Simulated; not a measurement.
## What other settings do to the phonons of In2O (model cell, started as cuprite)

Which inputs matter for the phonons of In2O (model cell, started as cuprite), and which break the run?

Main program and level: unnamed code; DFT PBEsol, scalar-relativistic, plane waves, PAW.

The structure was built from a prototype and need not be the compound's stable phase.

### Step 1. The starting structure

Symmetry: Pn-3m, No. 224, cubic system. The conventional cell has a = 5.024 Å, b = 5.024 Å, c = 5.024 Å, α = 90.00°, β = 90.00°, γ = 90.00°. O has 4 In at 2.18 Å nearest. In has 2 O at 2.18 Å nearest. Farther neighbours and most contacts between anions are not listed.

Structure file:

```cif
data_structure
_symmetry_space_group_name_H-M 'Pn-3m:1'
_symmetry_Int_Tables_number 224
_cell_length_a 5.0239
_cell_length_b 5.0239
_cell_length_c 5.0239
_cell_angle_alpha 90.000
_cell_angle_beta 90.000
_cell_angle_gamma 90.000
_cell_volume 126.80
loop_
_atom_site_label
_atom_site_type_symbol
_atom_site_symmetry_multiplicity
_atom_site_Wyckoff_symbol
_atom_site_fract_x
_atom_site_fract_y
_atom_site_fract_z
_atom_site_occupancy
O1 O 2 a 0.00000 0.00000 0.00000 1
In1 In 4 b 0.25000 0.25000 0.25000 1
```

### Step 2. Linear response at the zone centre

The cell comes from relaxations at this level that are not shown. The zone centre comes first: it holds the modes that light can see, as far as symmetry allows. No field response is asked, since the mesh shows no gap.

The input, input.yaml:

```yaml
crystal:
  lattice:
    - [5.0239327562, 0.0, 0.0]
    - [0.0, 5.0239327562, 0.0]
    - [0.0, 0.0, 5.0239327562]
  atoms:
    - { symbol: O, position: [0.0, 0.0, 0.0] }
    - { symbol: O, position: [0.5, 0.5, 0.5] }
    - { symbol: In, position: [0.25, 0.25, 0.25] }
    - { symbol: In, position: [0.75, 0.75, 0.25] }
    - { symbol: In, position: [0.75, 0.25, 0.75] }
    - { symbol: In, position: [0.25, 0.75, 0.75] }
kpoints:
  mp_grid: { grid: [8, 8, 8] }
hamiltonian:
  xc: pbesol
scf:
  occupations: { method: methfessel_paxton, width: 0.2 }
output:
  eigenvalues: true
phonons:
  method: dfpt
```

Launch:

```
$ dft run input.yaml --threads 8 --pin off --max-ram 14336MiB --backend cpu --events-out ev --progress --plain --runs-dir out
```

Numbers of over 12 decimals in the logs are rounded to 6 here.

What it wrote:

```text
Engine: dft, x86_64-unknown-linux-gnu
Pseudopotentials: kind: paw
Pseudopotential: O, paw, valence charge 6, recommended cutoff 420 eV (normal), O.paw
Pseudopotential: In, paw, valence charge 13, recommended cutoff 420 eV (normal), In.paw
Functional definition: PBEsol
  exchange = pbesol_x
  correlation = pbesol_c
Crystal: 6 atoms, lattice volume = 126.804 Å³
Basis set: ecut = 420 eV, 2517 PW (Γ), exchange–correlation on 72×72×72 points (8 copies of the dense FFT grid, shifted against one another)
Bands: 39, of which v1, the nominal top of the filled ones, is band 32 counted from 1 (31 counted from 0)
Symmetry: 48 space group operations
k-points: 150 of 512 (irreducible under 2 space group operations, time reversal used)
Non-local potential: O, projectors of the file, l = 0: 2, l = 1: 2, l = 2: 1
Non-local potential: In, projectors of the file, l = 0: 2, l = 1: 2, l = 2: 2, l = 3: 2
PAW form: soft (Blöchl's): semilocal exchange-correlation on the pseudo side does not see the compensation charge
PAW frozen core: O, regenerated for the run's functional, and the local potential with it (the file was generated under x = pbe(κ = 0.804, μ = 0.219515), c = pbe(β = 0.066725))
PAW frozen core: In, regenerated for the run's functional, and the local potential with it (the file was generated under x = pbe(κ = 0.804, μ = 0.219515), c = pbe(β = 0.066725))
PAW one-centre angular grid: O, 110 points (default); XC on 64 Gauss nodes
PAW one-centre angular grid: In, 590 points (default); XC on 64 Gauss nodes
Initial density: superposition of atomic densities (neutral atoms: chi_scale 0, normalization atom), corrected by the library's trained network
Initial wavefunctions: pseudopotential atomic-orbital guess
Functional: x = pbesol(κ = 0.804, μ = 0.123457), c = pbesol(β = 0.046)
SCF iter   1: F=—  HF=-23220.107167 eV  |F-HF|=—  |Δ(HF+E_count)|=         —  Δρ=1.05e-2  dr2=1.05e-1  ethr=1.77e-3  ⟨swp⟩=7.0  Hψ=24318  notcnv=0
preconditioner: auto → Kerker (q_TF=auto, 2.434 Å⁻¹)  [metal: Δε(μ)=0.031 eV  Ē_g=14.279 eV  σ=0.200 eV  W_gap=0.13  n_scr=26 (ndim 8)  ℏωp=26.4 eV  f_vac=0.000  D(μ)=2.59/eV (n_scr^D=18)]
SCF iter   2: F=—  HF=-23220.084529 eV  |F-HF|=—  |Δ(HF+E_count)|=   2.26e-2  S|Δr|=    0.00e0  Δρ=4.43e-3  dr2=1.99e-2  ethr=1.64e-4  ⟨swp⟩=2.0  Hψ=11790  notcnv=0
SCF iter   3: F=—  HF=-23220.081403 eV  |F-HF|=—  |Δ(HF+E_count)|=   3.13e-3  S|Δr|=    0.00e0  Δρ=1.16e-3  dr2=1.60e-3  ethr=3.11e-5  ⟨swp⟩=3.0  Hψ=10842  notcnv=0
SCF iter   4: F=—  HF=-23220.081310 eV  |F-HF|=—  |Δ(HF+E_count)|=   9.34e-5  S|Δr|=    0.00e0  Δρ=1.70e-4  dr2=4.02e-5  ethr=2.50e-6  ⟨swp⟩=1.2  Hψ=6542  notcnv=0
SCF iter   5: F=—  HF=-23220.081314 eV  |F-HF|=—  |Δ(HF+E_count)|=   4.69e-6  S|Δr|=    0.00e0  Δρ=3.82e-5  dr2=1.68e-6  ethr=6.28e-8  ⟨swp⟩=2.2  Hψ=10467  notcnv=0
SCF iter   6: F=—  HF=-23220.081315 eV  |F-HF|=—  |Δ(HF+E_count)|=   9.75e-7  S|Δr|=    0.00e0  Δρ=9.74e-6  dr2=1.74e-7  ethr=2.62e-9  ⟨swp⟩=2.4  Hψ=10310  notcnv=0
SCF iter   7: F=—  HF=-23220.081315 eV  |F-HF|=—  |Δ(HF+E_count)|=   3.91e-8  S|Δr|=    0.00e0  Δρ=2.76e-6  dr2=1.18e-8  ethr=2.72e-10  ⟨swp⟩=2.4  Hψ=8774  notcnv=0
SCF iter   8: F=—  HF=-23220.081315 eV  |F-HF|=—  |Δ(HF+E_count)|=   1.16e-9  S|Δr|=    0.00e0  Δρ=7.51e-7  dr2=9.18e-10  ethr=1.84e-11  ⟨swp⟩=2.4  Hψ=10289  notcnv=0
SCF iter   9: F=—  HF=-23220.081315 eV  |F-HF|=—  |Δ(HF+E_count)|=  1.38e-10  S|Δr|=    0.00e0  Δρ=1.35e-7  dr2=3.06e-11  ethr=1.44e-12  ⟨swp⟩=2.0  Hψ=10076  notcnv=0
SCF iter  10: F=-23220.081315 eV  HF=-23220.081315 eV  |F-HF|=3.64e-12  |Δ(HF+E_count)|=  3.64e-12  S|Δr|=    0.00e0  Δρ=3.52e-8  dr2=2.79e-12  ethr=1.00e-12  ⟨swp⟩=9.8  Hψ=26336  notcnv=0
SCF 1 converged in 10 iterations: F = -23220.081315 eV  dr2 = 2.79e-12
  greatest PAW one-centre occupation: 0.986 electrons in one spin orbital (limit 2), on the In atom at site 3 (counted from 0), in its partial waves of l = 2
DFPT response loops at Γ: preconditioner auto → Kerker (q_TF=auto, 2.434 Å⁻¹) (partly filled bands, converged f_vac=0.000); β = 1.00, the filter's whole step (`scf.mixing.beta` (0.50) is not read by the response loops under this deck's `scf.mixing.preconditioner`; to damp them name `kerker` or `kerker_dos`, under which they read `scf.mixing.beta`, and type it under 1.00, their step now; both keys bind the ground state too); Broyden in place of MSR1
SCF converged after 10 iterations
Stability not checked: this state was not tested for a lower state beside it, because cold or Methfessel-Paxton smearing, or corrected tetrahedra, fill the levels in a way that the test cannot read (fill_not_monotonic; see scf.lower_state_search)
Free energy (F): -23220.081315 eV
Harris-Foulkes:  -23220.081315 eV  (|F-HF|=3.64e-12)
Internal energy: -23220.089060 eV  (E = F + TS)
E sigma→0 (E₀):  -23220.083252 eV
Entropy (-TS):   0.007744 eV (1.291 meV/atom)
Fermi energy:    8.846321 eV
Step filling:    the computed levels leave a gap of 0.0000 eV = 0.0 smearing widths at the electron count; against every level under it full and every level over it empty, smearing changes F+E_penalty+E_count by -0.736 meV and its σ→0 estimate by -2.672 meV
--- Per-component energies (eV) ---
  E_band       = -163.598250
  E_kinetic    = 1318.491186
  E_local      = -5409.655601  (includes V_loc(G=0)·N_el)
  E_nonlocal   = 1574.548197
  E_hartree    = 2109.865781
  E_xc         = -995.265216
  E_vxc        = -580.900799  (∫ρ·V_xc dr)
  E_paw        = -16643.297020  (= ΣΔE_a)
  E_vpaw       = -1285.817587  (= ΣTr[D̂ρ^β])
  E_aug_tail   = 0.004834  (compensation charges beyond the density's cutoff)
  E_ewald      = -5175.795405
  E_core_change = 1.014186  (= ΣΔE_core)
  E_smearing   = 0.007744  (= −TS)
  E_closure    = -0.000000  (closes the sum)
  Σ components = -23220.081315   (vs F -23220.081315, Δ=0.00e0)
--- Band table (eV; the first three rows and the last of 150) ---
  k-point 0: bands = [... 28 lower, 3.9810, 7.0398, 7.0398, 10.2000, 10.2000, 10.2000, 12.3530, 12.3530, ... 3 higher]
  k-point 1: bands = [... 28 lower, 4.2981, 7.1549, 7.2714, 10.0001, 10.1113, 10.1113, 11.7973, 12.2075, ... 3 higher]
  k-point 2: bands = [... 28 lower, 4.9540, 7.4958, 7.5365, 9.9080, 9.9080, 9.9297, 10.7599, 11.9247, ... 3 higher]
  k-point 149: bands = [... 28 lower, 8.0979, 8.1364, 8.1364, 8.1364, 8.5423, 8.5423, 8.5423, 10.9316, ... 3 higher]
--- Phonons (Γ-DFPT): 2 representative perturbations + reference, on 150 of 512 k-points (Σ response iterations 8) ---
  k mesh reduced under 2 symmetry operations, with k and −k counted as one. Each operation leaves every solved perturbation unchanged. A smaller set is not used because it would not reduce the number of displacements times k-points to solve
  ASR residual: 1.002e-5 → 0.000e0 eV/Å²; symmetrization residual: 2.550e-6 eV/Å²
  ASR residual per site (eV/Å²): 6.84e-6 6.84e-6 1.00e-5 1.00e-5 1.00e-5 1.00e-5
  Γ frequencies (cm⁻¹): -86.65 -86.65 -86.65 -80.65 -80.65 -80.65 -79.78 -79.78 0.00 0.00 0.00 179.08 179.08 179.08 215.06 314.06 314.06 314.06
  non-analytic LO–TO correction: not included (Born effective charges unavailable; polar crystals: no LO–TO splitting at Γ)
```

Wall time 28 s (8 threads of Intel Xeon Platinum 8488C (Sapphire Rapids), shared host); peak memory 2.8 GiB; 3.2 min of CPU time.

Numbers from this step:

* volume per atom: 21.13 Å³
* gap on the k-mesh: 0 eV
* sum-rule residual before enforcement: 1.00e-5 eV/Å²
* point group: m-3m
* highest optical mode at the zone centre (no LO-TO term): 314.1 cm⁻¹
* lowest optical zone-centre mode: -86.65 cm⁻¹

Patterns of degenerate modes are one choice out of their space. The modes at Γ (shares of kinetic energy by element, %) (negative means imaginary):

| mode | frequency (cm⁻¹) | symmetry | O % | In % |
| --- | --- | --- | --- | --- |
| 1 | -86.7 | T2u | 0 | 100 |
| 2 | -86.7 | T2u | 0 | 100 |
| 3 | -86.7 | T2u | 0 | 100 |
| 4 | -80.7 | T1u | 22 | 78 |
| 5 | -80.7 | T1u | 22 | 78 |
| 6 | -80.7 | T1u | 22 | 78 |
| 7 | -79.8 | Eu | 0 | 100 |
| 8 | -79.8 | Eu | 0 | 100 |
| 9 | 0.0 | acoustic | 7 | 93 |
| 10 | 0.0 | acoustic | 7 | 93 |
| 11 | 0.0 | acoustic | 7 | 93 |
| 12 | 179.1 | T2g | 100 | 0 |
| 13 | 179.1 | T2g | 100 | 0 |
| 14 | 179.1 | T2g | 100 | 0 |
| 15 | 215.1 | A2u | 0 | 100 |
| 16 | 314.1 | T1u | 71 | 29 |
| 17 | 314.1 | T1u | 71 | 29 |
| 18 | 314.1 | T1u | 71 | 29 |

Displacements in mode 3 (-86.7 cm⁻¹), the largest set to 1:
```
O1   0.00  0.00  0.00
O2   0.00  0.00  0.00
In3 -0.43  0.50 -0.07
In4 -0.50  0.57  0.07
In5  0.50 -0.50 -1.00
In6  0.43 -0.57  1.00
```

Displacements in mode 6 (-80.7 cm⁻¹), the largest set to 1:
```
O1   1.00 -0.08  0.18
O2   1.00 -0.08  0.18
In3 -0.03  0.41  0.30
In4 -0.16  0.29 -0.33
In5  0.02 -0.40  0.36
In6 -0.10 -0.28 -0.38
```

Before it was imposed, the acoustic sum rule was missed by 1.0e-5 eV/Å². Small misses are needed for a sound result but don't prove that mesh and cutoff are converged. The lowest optical mode is imaginary, 86.7i cm⁻¹, so the energy falls along it.

### Step 3. Phonons on a q mesh

Stability and thermal properties need the whole zone. Linear response on a 2×2×2 q mesh gives force constants as far as a supercell of that size would.

input.yaml: that of step 2 with these lines changed.

```diff
@@ -22 +22,8 @@
   method: dfpt
+  qmesh: [2, 2, 2]
+  temperatures: { t_max: 1000, t_step: 50 }
+  qpath:
+    path:
+      - [[0.0, 0.0, 0.0], [0.0, 0.5, 0.0], [0.5, 0.5, 0.0], [0.0, 0.0, 0.0], [0.5, 0.5, 0.5], [0.0, 0.5, 0.0]]
+      - [[0.5, 0.5, 0.5], [0.5, 0.5, 0.0]]
+    npoints: 10
```

What it wrote:

```text
Warning: phonons: the dynamical matrix that this run interpolates holds no multipole term above the dipole-dipole one, and a site of this crystal is no centre of inversion, so its interpolated transverse optical and acoustic branches and sound speeds can stay off near Gamma, and the density of states and the thermodynamics with them. What a run solves at a wave vector of phonons.qpoints, Gamma apart, where the deck admits one, is free of this, and under fd what a larger phonons.supercell samples
[...]
Crystal: 6 atoms, lattice volume = 126.804 Å³
Basis set: ecut = 420 eV, 2517 PW (Γ), exchange–correlation on 72×72×72 points (8 copies of the dense FFT grid, shifted against one another)
Bands: 39, of which v1, the nominal top of the filled ones, is band 32 counted from 1 (31 counted from 0)
Symmetry: 48 space group operations
k-points: 35 of 512
[...]
SCF iter   1: F=—  HF=-23220.107093 eV  |F-HF|=—  |Δ(HF+E_count)|=         —  Δρ=1.05e-2  dr2=1.05e-1  ethr=1.77e-3  ⟨swp⟩=7.0  Hψ=5558  notcnv=0
[...]
SCF iter  10: F=-23220.081315 eV  HF=-23220.081315 eV  |F-HF|=3.64e-12  |Δ(HF+E_count)|=  3.64e-12  S|Δr|=    0.00e0  Δρ=3.52e-8  dr2=2.80e-12  ethr=1.00e-12  ⟨swp⟩=9.7  Hψ=6128  notcnv=0
SCF 1 converged in 10 iterations: F = -23220.081315 eV  dr2 = 2.80e-12
[...]
iter 1 solved again at ethr=1.68e-8 eV; its pass at ethr=3.10e-3 eV (dr2=1.07e-5 eV) is discarded
SCF iter   1: F=—  HF=-23220.081312 eV  |F-HF|=—  |Δ(HF+E_count)|=         —  Δρ=2.28e-7  dr2=3.72e-11  ethr=1.68e-8  ⟨swp⟩=3.5  Hψ=9546  notcnv=0
eigensolver tolerance schedule: the retry pair's looser diagonalisation over-reported the residual by 288201.45 of it (diagonalisation noise at an unbounded share of the residual, at the tolerance the schedule requests for it); recorded, not acted on — ethr = c·dr2/N_el stays at c = 1.0e-1
[...]
SCF iter   2: F=—  HF=-23220.081315 eV  |F-HF|=—  |Δ(HF+E_count)|=   3.46e-6  S|Δr|=    0.00e0  Δρ=1.49e-7  dr2=2.04e-11  ethr=1.00e-12  ⟨swp⟩=3.1  Hψ=3440  notcnv=0
SCF iter   3: F=-23220.081315 eV  HF=-23220.081315 eV  |F-HF|=1.09e-11  |Δ(HF+E_count)|=    0.00e0  S|Δr|=    0.00e0  Δρ=9.40e-8  dr2=8.66e-12  ethr=1.00e-12  ⟨swp⟩=4.1  Hψ=3981  notcnv=0
SCF 2 converged in 3 iterations: F = -23220.081315 eV  dr2 = 8.66e-12
phonons: the bands overlap, so this run is a metal and interpolates without the dipole-dipole term. If the crystal is really an insulator or semiconductor, its LO-TO splitting is missing
NSCF: frozen V_eff on 35 k-points
[...]
DFPT response loops at q = (0, 0, 0) (fractional): preconditioner auto → Kerker (q_TF=auto, 2.434 Å⁻¹) (partly filled bands, converged f_vac=0.000); β = 1.00, the filter's whole step (`scf.mixing.beta` (0.50) is not read by the response loops under this deck's `scf.mixing.preconditioner`; to damp them name `kerker` or `kerker_dos`, under which they read `scf.mixing.beta`, and type it under 1.00, their step now; both keys bind the ground state too); Broyden in place of MSR1
[...]
SCF converged after 10 iterations
[...]
Free energy (F): -23220.081315 eV
[...]
Internal energy: -23220.089060 eV  (E = F + TS)
E sigma→0 (E₀):  -23220.083252 eV
Entropy (-TS):   0.007744 eV (1.291 meV/atom)
Fermi energy:    8.846321 eV
[...]
--- Band table (eV; the first three rows and the last of 35) ---
  k-point 0: bands = [... 28 lower, 3.9810, 7.0398, 7.0398, 10.2000, 10.2000, 10.2000, 12.3530, 12.3530, ... 3 higher]
  k-point 1: bands = [... 28 lower, 4.2981, 7.1549, 7.2714, 10.0001, 10.1113, 10.1113, 11.7973, 12.2075, ... 3 higher]
  k-point 2: bands = [... 28 lower, 4.9540, 7.4958, 7.5365, 9.9080, 9.9080, 9.9297, 10.7599, 11.9247, ... 3 higher]
  k-point 34: bands = [... 28 lower, 8.0979, 8.1364, 8.1364, 8.1364, 8.5423, 8.5423, 8.5423, 10.9316, ... 3 higher]
--- Phonons (Γ-DFPT): 2 representative perturbations + reference (Σ response iterations 7) ---
  ASR residual: 1.409e-5 → 0.000e0 eV/Å²; symmetrization residual: 3.128e-6 eV/Å²
  ASR residual per site (eV/Å²): 1.41e-5 1.41e-5 4.28e-6 4.28e-6 4.28e-6 4.28e-6
[...]
--- Phonons (arbitrary-q DFPT): 4 irreducible q on the 2×2×2 mesh ---
  q = [0.0000, 0.0000, 0.0000] (star 1, of the zone-centre solve; hermiticity 1.27e-6, symmetrization 1.03e-12): -86.65 -86.65 -86.65 -80.65 -80.65 -80.65 -79.78 -79.78 -0.00 -0.00 0.00 179.08 179.08 179.08 215.06 314.06 314.06 314.06
  q = [0.0000, 0.0000, -0.5000] (star 3, 4 solved perturbations in 610 linear systems a pass and spin channel, the states on 260 of 512 k-point pairs; hermiticity 1.16e-6, symmetrization 2.01e-12): -208.70 -208.70 -91.73 -91.73 -80.63 -80.63 -60.82 -60.82 -40.59 -40.59 -32.16 -32.16 117.75 117.75 243.43 243.43 330.01 330.01
[...]
sum rule: each row above includes the acoustic sum rule's correction from the zone centre's row sums; it moved no ω² by more than (0.49 cm⁻¹)²
  mesh force constants: q→R imaginary residual 2.68e-17; ASR residual 1.409e-5 → 0.000e0 eV/Å²; symmetrization residual 7.994e-15 eV/Å²
  interpolated dispersion: 62 rows × 18 modes
  density of states and harmonic sums: on the 12×12×12 q-mesh, interpolated from the force constants of a 2×2×2 supercell (no non-analytic term)
  largest difference from the sums on the solved wave vectors: F 1.57e-1 eV, S 1.86e-4 and C_V 4.14e-5 eV/K
  zero-point energy: 0.091846 eV/cell   skipped modes (ω ≤ 0): 800, of them read as no rigid motion or as one in doubt: 797 (9.542e0 modes/cell left out, lowest -208.70 cm⁻¹)   left out of the sums: 5.30e-1 of the cell's modes: C_V's classical limit lies that fraction below 3 k_B per atom; for a crystal, a wire or a layer, F and S can be off by more, and a phonons.interpolated_qmesh denser along its periods is the remedy for the sampling
```

Run time: 2.2 min. Hardware: 8 threads; peak memory 3.5 GiB; 15 min of CPU time.

This step gave:

* sum-rule residual before enforcement: 1.41e-5 eV/Å²
* lowest frequency on the path: -208.7 cm⁻¹
* highest frequency on the path or at a solved wavevector: 348.1 cm⁻¹
* lowest mode on the q mesh (acoustic modes at Γ apart): -208.7 cm⁻¹

Frequencies (cm⁻¹) solved at each irreducible wavevector; negative means imaginary. Frequencies by wavevector, by row:

| q in reciprocal lattice units | star | mode 1 | mode 2 | mode 3 | mode 4 | mode 16 | mode 17 | mode 18 |
| --- | --- | --- | --- | --- | --- | --- | --- | --- |
| 0 0 0 | 1 | -86.7 | -86.7 | -86.7 | -80.7 | 314.1 | 314.1 | 314.1 |
| 0 0 -0.5 | 3 | -208.7 | -208.7 | -91.7 | -91.7 | 243.4 | 330 | 330 |
| 0 -0.5 -0.5 | 3 | -152.3 | -152.3 | -135.2 | -135.2 | 218.5 | 346 | 346 |
| -0.5 -0.5 -0.5 | 1 | -93 | -93 | -93 | -82.9 | 347.5 | 347.5 | 347.5 |

Symmetry leaves 4 wavevectors to solve. The lowest mode among them, the acoustic zeros apart, lies at q = (0, 0, -0.5) and is imaginary, 208.7i cm⁻¹, so the energy falls along it.

(Part 1 of 2 ends here.)

[Logs are printed without paths, hosts, clocks, repeated set-up lines and the standing remarks that a program may print on its own settings, such as how far it seeks lower states.]

[Hosts, paths, dates, database ids (printed as entryN), source tags and the programs' standing remarks are cut or masked in the printed files.]
